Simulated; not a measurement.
# From contact to tunnelling in a linear Ru-Cl chain

How fast does the current decay across a gap in a linear Ru-Cl chain?

Calculated with an electronic-structure code; DFT PBE, plane waves, PAW; relaxation of a chain's period, in the first sound run; inputs show where later runs differ.

Report form: the programs' logs are mostly left out.

In doubt: warnings of the run leave room for a lower electronic state (step 4), so energies may not be the lowest and differences between runs may mislead.

**1. Starting point**

The cell holds 2 atoms: 1 Ru and 1 Cl. Cell: a = 7.500 Å, b = 7.500 Å, c = 4.811 Å, α = 90.0°, β = 90.0°, γ = 90.0°. Vacuum lies along a and b. The structure's axis is c.

Structure file:

```cif
data_structure
_symmetry_space_group_name_H-M 'P 1'
_symmetry_Int_Tables_number 1
_cell_length_a 7.5000
_cell_length_b 7.5000
_cell_length_c 4.8112
_cell_angle_alpha 90.000
_cell_angle_beta 90.000
_cell_angle_gamma 90.000
_cell_volume 270.63
loop_
_atom_site_label
_atom_site_type_symbol
_atom_site_fract_x
_atom_site_fract_y
_atom_site_fract_z
_atom_site_occupancy
Ru1 Ru 0.50000 0.50000 0.00000 1
Cl2 Cl 0.50000 0.50000 0.50000 1
```

**2. Relaxation of atoms and period**

Band widths follow the bond lengths, so the chain is relaxed first. The atoms and the third cell vector are free; the box across stays fixed as vacuum. Moments are seeded so that a magnetic state can form if it lies lower. A Fermi-Dirac smearing is set since the result may be a metal. The pressure printed is a third of the stress's trace over the whole box, vacuum included; only the stress along the axis is relaxed.

input.yaml reads:

```yaml
crystal:
  lattice:
    - [7.5, 0.0, 0.0]
    - [0.0, 7.5, 0.0]
    - [0.0, 0.0, 4.8112]
  atoms:
    - { symbol: Ru, position: [0.5, 0.5, 0.0], spin: 2.0 }
    - { symbol: Cl, position: [0.5, 0.5, 0.5] }
magnetization:
  spin_polarized: true
kpoints:
  mp_grid: { grid: [1, 1, 17] }
scf:
  occupations: { method: fermi_dirac, width: 0.05 }
hamiltonian:
  xc: pbe
relax:
  cell: { fix: [a, b, alpha, beta, gamma] }
  max_steps: 60
```

Started as:

```sh
> dft run input.yaml --threads 4 --pin off --max-ram 8192MiB --backend cpu --events-out ev --progress --plain --runs-dir out
```

It took 3.8 s on 4 threads of AMD EPYC 9R45, shared host; peak memory 0.61 GiB; 11 s of CPU time.

Step by step:

```
step  energy less that of the first step (eV)  largest force component (eV/Å)  pressure (GPa)  volume (Å³)
   1                                   0.0000                          0.0000           -0.92       270.63
   2                                  -0.1092                          0.0000           -0.49       262.17
   3                                  -0.1306                          0.0000            0.19       253.62
   4                                  -0.1359                          0.0000           -0.04       256.14
  5*                                  -0.1352                          0.0000           -0.04       256.14
```

Relaxation steps marked * repeat the geometry before them on a plane-wave basis chosen anew for their cell, so energy and pressure can jump there.

Forces are held to the 16 operations that the run works with; a distortion that breaks them can't arise in this run.

```
cell as run  before  after  change
      c (Å)   4.811  4.554  -5.4 %
```

The relaxed structure:

```
Ru Cl
1.0
     7.50000    0.00000    0.00000
     0.00000    7.50000    0.00000
     0.00000    0.00000    4.55363
Ru Cl
1 1
Direct
  0.50000 0.50000 0.00000
  0.50000 0.50000 0.50000
```

Numbers from this step:

```yaml
energy_at_zero_smearing: -6955.2157 eV
total_moment: 2.999 μB
absolute_moment: 3.007 μB
cell_length_along_the_wire: 4.554 Å
```

Site moment by atom:

```
atom  site moment (μB)
 Ru1              1.95
 Cl2              0.13
```

The cell's length comes to 4.554 Å with an absolute moment of 3.01 μB a cell.

**3. The perfect wire**

This step: DFT PBE, plane waves, PAW; channels and complex bands of a perfect chain.

At the relaxed period the Bloch states of the perfect chain are found at each energy: those that move forward count the open channels, and those that decay describe how a disturbance dies away inside the wire itself. An energy step of 0.035 eV is under the 0.039 eV that the program asks for its thermal average at 300 K.

input.yaml, the sections that differ from step 2:

```yaml
crystal:
  lattice:
    - [7.5, 0.0, 0.0]
    - [0.0, 7.5, 0.0]
    - [0.0, 0.0, 4.5536320785]
  atoms:
    - { symbol: Ru, position: [0.5, 0.5, 0.0], spin: 1.95 }
    - { symbol: Cl, position: [0.5, 0.5, 0.5], spin: 0.13 }
kpoints:
  mp_grid: { grid: [1, 1, 18] }
output:
  transmission:
    e_range: [-2, 2]
    de: 0.035
    kmesh: [1, 1]
    reduced_basis: true
    leads: [[0, 0]]
# magnetization, scf, hamiltonian: as in step 2
# relax: removed
```

The job ended after 7.3 s (4 threads; peak memory 0.57 GiB; 25 s of CPU time).

Numbers from this step:

```
energy at zero smearing                                         : -6955.2168 eV
channels at the energy nearest the Fermi level, spin up         : 0
channels at the energy nearest the Fermi level, spin down       : 3
conductance of the lead as this run defines it                  : 1.504 G₀
slowest decay in the lead at the energy nearest the Fermi level : 0.1654 Å⁻¹
band gap                                                        : 0 eV
```

Table of open channels of the lead by energy, zero at the Fermi level:

```
energy (eV)  spin up  spin down
     -2.000        2          0
     -1.790        2          0
     -1.615        3          0
     -1.405        3          0
     -1.195        3          0
     -0.985        3          0
     -0.810        2          0
     -0.600        2          0
     -0.390        2          2
     -0.215        0          3
     -0.005        0          3
      0.205        0          3
      0.415        0          3
      0.590        0          2
      0.800        0          2
      1.010        0          2
      1.185        0          2
      1.395        0          0
      1.605        1          0
      1.815        1          0
```

Spin up; the slowest values at each energy, most degenerate partners merged, listed up to 1.5 1/Å. The Im kz of the slowest decaying states by energy, zero at the Fermi level:

```
energy (eV)  decay 1 (Å⁻¹)  decay 2 (Å⁻¹)  decay 3 (Å⁻¹)  decay 4 (Å⁻¹)
     -2.000          0.120          0.384          0.824          0.991
     -1.790         0.0174          0.678          0.773          0.909
     -1.615          0.725          0.816          0.827           1.33
     -1.405          0.621          0.662          0.920           1.31
     -1.195          0.351          0.591          0.980           1.29
     -0.985          0.516          0.709           1.02           1.26
     -0.810          0.254          0.458          0.814           1.05
     -0.600          0.397          0.402          0.891           1.07
     -0.390          0.359          0.484          0.943           1.09
     -0.215         0.0953          0.331          0.534          0.976
     -0.005          0.165          0.302          0.578           1.01
      0.205          0.208          0.276          0.610           1.03
      0.415          0.239          0.251          0.633           1.05
      0.590          0.229          0.259          0.648           1.07
      0.800          0.201          0.278          0.662           1.04
      1.010          0.170          0.293          0.672           1.01
      1.185          0.138          0.302          0.679          0.981
      1.395         0.0839          0.311          0.684          0.948
      1.605          0.316          0.687          0.913          0.992
      1.815          0.319          0.689          0.877          0.964
```

Spin down; the slowest values at each energy, most degenerate partners merged, listed up to 1.5 1/Å. Table of Im kz of the slowest decaying states by energy, zero at the Fermi level:

```
energy (eV)  decay 1 (Å⁻¹)  decay 2 (Å⁻¹)  decay 3 (Å⁻¹)  decay 4 (Å⁻¹)
     -2.000          0.254          0.345          0.977           1.17
     -1.790          0.250          0.331          0.944           1.14
     -1.615          0.246          0.316          0.915           1.10
     -1.405          0.239          0.293          0.878           1.06
     -1.195          0.229          0.263          0.839           1.01
     -0.985          0.214          0.224          0.797          0.950
     -0.810          0.180          0.198          0.760          0.891
     -0.600         0.0949          0.169          0.712          0.797
     -0.390          0.117          0.650          0.659           1.00
     -0.215          0.357          0.611          0.953           1.22
     -0.005          0.511          0.548          0.884           1.20
      0.205          0.483          0.703          0.795           1.17
      0.415          0.420          0.663          0.797           1.15
      0.590          0.117          0.375          0.449          0.849
      0.800          0.290          0.331          0.383          0.895
      1.010          0.295          0.374          0.636          0.930
      1.185          0.268          0.420          0.726          0.953
      1.395          0.125          0.236          0.459          0.793
      1.605          0.174          0.204          0.486          0.839
      1.815          0.167          0.207          0.506          0.873
```

By hand: the program gives 2.0720 × 10^14 S/m² over the cell's cross-section of 56.25 Å² = 5.625 × 10^-19 m², so one cell conducts 1.165 × 10^-4 S. Divided by G0 = 2e²/h = 7.748 × 10^-5 S this is 1.50 G0, a resistance of 8.58 kΩ.

At the computed energy nearest the Fermi level there are 0 spin-up and 3 spin-down channels, and the thermal average gives 1.50 G₀.

**4. The open system, stretch of the bond -0.2 Å, k-mesh 1×1×5**

This step: DFT PBE, plane waves, PAW; transmission of a junction in a chain.

System of this step: linear Ru-Cl chain. The cell holds 12 atoms: 6 Ru and 6 Cl. Its edges and angles: a = 7.500 Å, b = 7.500 Å, c = 27.122 Å, α = 90.0°, β = 90.0°, γ = 90.0°. Vacuum lies along a and b. The structure's axis is c.

The cell is now read as a scatterer between two semi-infinite leads, named by two sites one period apart. The scattering states in its self-consistent potential are matched to the leads' states at each energy. One point across is taken, as for a wire in vacuum.

input.yaml reads:

```yaml
crystal:
  lattice:
    - [7.5, 0.0, 0.0]
    - [0.0, 7.5, 0.0]
    - [0.0, 0.0, 27.1217924711]
  atoms:
    - { symbol: Ru, position: [0.5, 0.5, 0.0], spin: 1.95 }
    - { symbol: Cl, position: [0.5, 0.5, 0.083947845], spin: 0.13 }
    - { symbol: Ru, position: [0.5, 0.5, 0.167895691], spin: 1.95 }
    - { symbol: Cl, position: [0.5, 0.5, 0.251843536], spin: 0.13 }
    - { symbol: Ru, position: [0.5, 0.5, 0.335791381], spin: 1.95 }
    - { symbol: Cl, position: [0.5, 0.5, 0.419739227], spin: 0.13 }
    - { symbol: Ru, position: [0.5, 0.5, 0.496312928], spin: 1.95 }
    - { symbol: Cl, position: [0.5, 0.5, 0.580260773], spin: 0.13 }
    - { symbol: Ru, position: [0.5, 0.5, 0.664208619], spin: 1.95 }
    - { symbol: Cl, position: [0.5, 0.5, 0.748156464], spin: 0.13 }
    - { symbol: Ru, position: [0.5, 0.5, 0.832104309], spin: 1.95 }
    - { symbol: Cl, position: [0.5, 0.5, 0.916052155], spin: 0.13 }
magnetization:
  spin_polarized: true
kpoints:
  mp_grid: { grid: [1, 1, 5] }
scf:
  occupations: { method: fermi_dirac, width: 0.05 }
hamiltonian:
  xc: pbe
output:
  transmission:
    e_range: [-2, 2]
    de: 0.035
    kmesh: [1, 1]
    reduced_basis: true
    leads: [[10, 0]]
  dos: { projected: true, e_range: [-4, 3] }
  write_potential: true
  write_density: true
  volumetric_format: npy
```

Run time: 55 s. Hardware: 4 threads; peak memory 3.3 GiB.

Numbers from this step:

```
energy at zero smearing                                         : -41731.0328 eV
total moment                                                    : 17.97 μB
absolute moment                                                 : 18.01 μB
transmission at the energy nearest the Fermi level, spin up     : 0
transmission at the energy nearest the Fermi level, spin down   : 2.754
step of the lead's Hamiltonian                                  : 22.4 meV
conductance of the lead as this run defines it                  : 1.505 G₀
slowest decay in the lead at the energy nearest the Fermi level : 0.1644 Å⁻¹
conductance of the junction                                     : 1.375 G₀
```

Transmission against energy, zero at the Fermi level:

```
energy (eV)  spin up  spin down
      -2.00     1.89          0
      -1.90     1.94          0
      -1.79     1.96          0
      -1.69     2.92          0
      -1.58     2.92          0
      -1.48     2.90          0
      -1.37     2.87          0
      -1.23     2.79          0
      -1.12     2.61          0
      -1.02     2.23          0
      -0.92     1.73          0
      -0.81     1.67          0
      -0.70     1.59          0
      -0.60     1.49          0
      -0.49     1.33       1.25
      -0.39    0.990       1.76
      -0.28        0       1.82
      -0.18        0       2.65
      -0.07        0       2.74
      -0.01        0       2.75
       0.07        0       2.75
       0.17        0       2.72
       0.28        0       2.63
       0.38        0       2.48
       0.48        0       2.37
       0.59        0       1.75
       0.69        0       2.65
       0.80        0       1.67
       0.91        0       1.60
       1.01        0       1.48
       1.11        0       1.20
       1.22        0          0
       1.36        0          0
       1.47        0          0
       1.57    0.449          0
       1.68    0.696          0
       1.78    0.783          0
       1.89    0.829          0
       1.99    0.858          0
```

Open channels of the lead against energy, zero at the Fermi level:

(Unchanged from step 3.)

Projected DOS an atom over height of the atomic layer and energy from the Fermi level. Layers: Ru Cl Ru Cl Ru Cl Ru Cl Ru Cl Ru Cl (hydrogen named only where alone); broadened by a Gaussian of 0.15 eV, since few k-points sample the long cell.

Values in states/eV, 22 rows by 12 columns, each cell a mean:
```
0.40 0.10 0.50 0.15 0.77 0.27 0.90 0.18 0.52 0.11 0.40 0.09
0.91 0.18 0.77 0.18 0.98 0.32 1.16 0.21 0.76 0.17 0.87 0.20
2.54 0.20 2.09 0.12 2.06 0.17 2.08 0.11 2.00 0.17 2.47 0.25
3.39 0.18 3.58 0.15 3.63 0.16 3.29 0.12 3.50 0.20 3.55 0.13
2.02 0.17 2.26 0.14 1.83 0.15 1.68 0.12 2.31 0.18 2.07 0.12
2.33 0.11 2.31 0.17 2.33 0.15 2.14 0.16 2.43 0.12 2.18 0.15
4.32 0.19 4.14 0.33 4.41 0.50 4.69 0.37 4.31 0.21 4.31 0.19
3.10 0.32 3.07 0.33 3.17 0.52 3.23 0.37 3.05 0.30 3.17 0.36
1.70 0.33 1.50 0.20 1.82 0.25 1.63 0.18 1.27 0.29 1.64 0.41
1.58 0.32 1.75 0.27 1.62 0.25 1.88 0.22 1.51 0.32 1.68 0.22
3.47 0.28 3.66 0.28 2.79 0.19 3.22 0.22 3.45 0.31 3.52 0.22
3.17 0.17 3.10 0.26 3.21 0.14 2.64 0.21 3.53 0.19 2.93 0.22
1.87 0.15 1.74 0.18 2.14 0.12 1.72 0.17 1.95 0.13 1.93 0.16
3.37 0.11 3.25 0.10 3.68 0.08 3.28 0.12 3.29 0.08 3.53 0.09
2.36 0.04 2.67 0.03 2.36 0.03 1.90 0.04 2.47 0.03 2.28 0.03
0.31 0.00 0.38 0.00 0.34 0.00 0.23 0.01 0.31 0.00 0.28 0.00
0.01 0.00 0.01 0.00 0.01 0.00 0.01 0.00 0.01 0.00 0.01 0.00
0.00 0.00 0.00 0.00 0.00 0.00 0.00 0.00 0.00 0.00 0.00 0.00
0.00 0.00 0.00 0.00 0.00 0.00 0.00 0.00 0.00 0.00 0.00 0.00
0.00 0.01 0.00 0.00 0.00 0.00 0.00 0.01 0.00 0.01 0.00 0.01
0.00 0.26 0.00 0.20 0.01 0.08 0.01 0.44 0.00 0.34 0.01 0.30
0.03 1.73 0.02 1.39 0.06 0.49 0.05 2.54 0.04 1.75 0.05 1.62
```
Columns: height of the atomic layer (Å) from 0 to 24.8; rows upwards: energy from the Fermi level (eV) from -3.98 to 1.47.

Site moment by atom:

```
atom  site moment (μB)
 Ru1              1.95
 Cl2              0.13
 Ru3              1.96
 Cl4              0.12
 Ru5              1.92
 Cl6              0.14
 Ru7              1.71
 Cl8              0.12
 Ru9              1.96
Cl10              0.13
Ru11              1.94
Cl12              0.13
```

By hand: the program gives 1.8943 × 10^14 S/m² over the cell's cross-section of 56.25 Å² = 5.625 × 10^-19 m², so one cell conducts 1.066 × 10^-4 S. Divided by G0 = 2e²/h = 7.748 × 10^-5 S this is 1.38 G0, a resistance of 9.38 kΩ.

The conductance is 1.38 G₀, with 0 spin-up and 3 spin-down channels open in the lead. The lead's Hamiltonian steps by 22.4 meV, which the program lets pass, though it counts in the error estimate.

[end of part 1 of 3]

[Logs are printed without paths, hosts, clocks, repeated set-up lines and the standing remarks that a program may print on its own settings, such as how far it seeks lower states.]

[Hosts, paths, dates, database ids (printed as entryN), source tags and the programs' standing remarks are cut or masked in the printed files.]
